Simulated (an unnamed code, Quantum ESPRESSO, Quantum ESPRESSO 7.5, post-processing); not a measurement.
# Thickness dependence of 1T-CaI2

Aim: screening, gap and ionisation potential of 1T-CaI2 against the number of layers.

Program: Quantum ESPRESSO 7.5. Level of theory: plane-wave DFT, vdW-DF-cx, GBRV ultrasoft pseudopotentials made under PBE (geometry by the unnamed code with PAW datasets; geometry under PBE and PBE-D3(BJ)). Results are calculated unless marked as measured.

## 1. The starting structure

The cell holds 3 atoms: 2 I and 1 Ca. Its edges and angles: a = 4.550 Å, b = 4.550 Å, c = 20.224 Å, α = 90.0°, β = 90.0°, γ = 120.0°. It derives from CaI2. Vacuum lies along c.

This sheet is a model structure: its symmetry is held, and its stability is not tested here.

## 2. Geometry from the unnamed code, 1 layer

A relaxation in the unnamed code fixes the structure of this slab for the runs on it.

input.yaml

```yaml
crystal:
  lattice:
    - [4.55, 0.0, 0.0]
    - [-2.275, 3.9404155872, 0.0]
    - [0.0, 0.0, 20.2235946809]
  atoms:
    - { symbol: I, position: [0.6666666667, 0.3333333333, 0.420301145] }
    - { symbol: Ca, position: [0.0, 0.0, 0.5] }
    - { symbol: I, position: [0.3333333333, 0.6666666667, 0.579698855] }
kpoints:
  mp_grid: { grid: [6, 6, 1] }
hamiltonian:
  xc: pbe
scf:
  occupations: { method: fermi_dirac, width: 0.05 }
  convergence: { dr2_threshold: 1.0e-08 }
efield:
  axis: 3
  dipole_correction: true
  ramp_position: 0.97
  ramp_width: 0.04
relax:
  f_tol: 0.01
  cell: { fix: [c, alpha, beta] }
output:
  write_potential: true
  write_density: true
  volumetric_format: npy
```

Started as:

```sh
$ dft run input.yaml --threads 4 --pin off --max-ram 8192MiB --backend cpu --events-out ev --progress --plain --runs-dir out
```

Planned after this: SCF with pw.x, 1 layer: no field; potential by pp.x, 1 layer; self-consistent run, 1 layer: field 0.1 V/Å; electrostatic potential, 1 layer; band structure, 1 layer: no field; polarisability from the dipole between 0 and 0.1 V/A, 1 layer; geometry from the unnamed code, 2 layers; self-consistent run, 2 layers: no field; electrostatic potential, 2 layers; SCF with pw.x, 2 layers: field 0.1 V/Å; band structure, 2 layers: no field; polarisability from the dipole between 0 and 0.1 V/A, 2 layers; geometry from the unnamed code, 3 layers; SCF with pw.x, 3 layers: no field; electrostatic potential, 3 layers; SCF with pw.x, 3 layers: field 0.1 V/Å; bands along a path, 3 layers: no field; polarisability from the dipole between 0 and 0.1 V/A, 3 layers; the series side by side; A check by hand. Settings of the main run: tefield on, dipfield on, cutoff 40 Ry, input dft vdw-df-cx, smearing, fd smearing, smearing width 0.004 Ry, edir 3, emaxpos 0.97, eopreg 0.04, eamp 0 Hartree a.u., nbnd 16, SCF threshold 1.00e-9 Ry, gbrv-pbe-1.5 potentials, 6×6×1 k-mesh, mpi ranks 4, pools 2, omp threads 1, 1 layers.

Q: Predict the 4πα/A of 1 layer; gap along the path, 1 layer; and 4πα/A of 2 layers.

The sheet polarisability 4πα/A grows as 5.09, 10.23 and 15.30 Å for 1, 2 and 3 layers (vdW-DF-cx, GBRV ultrasoft (made under PBE)). The last layer adds 6.96 Å between the outermost mean planes and 5.07 Å of 4πα/A; 1 − 1/ε = 0.728 gives ε = 3.7 along the normal for the stacked crystal at this spacing. The gap runs 3.97, 3.74 and 3.65 eV, falling with each layer as bands that reach between the layers split.

- 4πα/A of 1 layer: 5.09 Å
- gap along the path, 1 layer: 3.97 eV
- Kohn-Sham ionisation potential, 1 layer: 6.83 eV
- 4πα/A of 2 layers: 10.23 Å
- gap along the path, 2 layers: 3.74 eV
- Kohn-Sham ionisation potential, 2 layers: 6.72 eV
- 4πα/A of 3 layers: 15.30 Å
- gap along the path, 3 layers: 3.65 eV
- Kohn-Sham ionisation potential, 3 layers: 6.66 eV

The single layer was relaxed under plain PBE (a = 4.543 Å), the stacks with a dispersion correction (a = 4.439 Å for two layers), so the first step mixes stacking with a strain of -2.3 %. The nearest atoms of neighbouring layers lie 4.24 Å apart. On the path the edges lie as follows: Γ to M for 1, Γ to M for 2 and near Γ to M for 3 (valence top to conduction bottom, by number of layers). One stacking was chosen. The ions are clamped in the field. Semilocal gaps are too small and shrink less with thickness than quasiparticle gaps, which also feel the screening by neighbours. Spin-orbit coupling is left out; depending on the atoms that carry the levels of interest, it can split and shift them by tens to hundreds of meV.

Wall times in the study that this comes from, which may hold more runs than are used here (CaI2), on shared hosts:

| program | run | level | atoms | k-mesh | cutoff | hardware | runs | wall time |
| --- | --- | --- | --- | --- | --- | --- | --- | --- |
| unnamed code | cell relaxation | PBE | 3 | 6×6×1 | 420 eV | 4 threads of Arm Neoverse V1 | 1 | 6.7 s |
| unnamed code | cell relaxation | PBE-D3(BJ) | 6 | 6×6×1 | 420 eV | 4 threads of Arm Neoverse V1 | 1 | 24 s |
| unnamed code | cell relaxation | PBE-D3(BJ) | 9 | 6×6×1 | 420 eV | 4 threads of Arm Neoverse V1 | 1 | 69 s |

Each time is that of one step. Some steps read the files of earlier runs, which need not all be listed here.

[Logs are printed without paths, hosts, clocks, repeated set-up lines and the standing remarks that a program may print on its own settings, such as how far it seeks lower states.]

[Hosts, paths, dates, database ids (printed as entryN), source tags and the programs' standing remarks are cut or masked in the printed files.]

[Maps of the electrostatic potential energy from the unnamed code leave out the sawtooth potential of an applied field or a dipole correction, so their vacuum need not be flat; planar profiles and work functions include it.]
